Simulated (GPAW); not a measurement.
An input for GPAW 26.7.0 (SnGe (honeycomb monolayer)):

```python
import json
import numpy as np
from gpaw.mpi import world
from gpaw import GPAW

calc = GPAW('gs.gpw').fixed_density(kpts={'size': (6, 6, 1), 'gamma': True},
    nbands=130,
    convergence={'bands': 112},
    txt='nscf.txt')
calc.write('full.gpw', mode='all')
res = {}
kpts = calc.get_ibz_k_points()
res['kpts'] = kpts
res['eigenvalues'] = [calc.get_eigenvalues(kpt=k) for k in range(len(kpts))]
res['n_electrons'] = calc.get_number_of_electrons()

if world.rank == 0:
    with open('result.json', 'w') as f:
        json.dump(res, f, default=lambda x: x.tolist())
```

```sh
mpirun -n 4 gpaw python run.py
```

The stored states that it reads are on a 6×6×1 mesh. The cell holds 2 atoms: 1 Sn and 1 Ge. Cell: a = 4.251 Å, b = 4.251 Å, c = 11.400 Å, α = 90.0°, β = 90.0°, γ = 120.0°. Vacuum lies along c.

Question: Estimate wall time and host memory on 4 MPI ranks of Arm Neoverse V1, shared host.

It took 30 s; on shared hardware allow 15 s to 60 s. Peak host memory was 0.88 GiB.

[Paths, hosts, dates, memory and timing lines, banners, echoed tables and standing remarks are left out of the program output.]

[Logs are printed without paths, hosts, clocks, repeated set-up lines and the standing remarks that a program may print on its own settings, such as how far it seeks lower states.]

[Runs of the session that timed out or met a known fault of the program may be left out.]

[Hosts, paths, dates, database ids (printed as entryN), source tags and the programs' standing remarks are cut or masked in the printed files.]
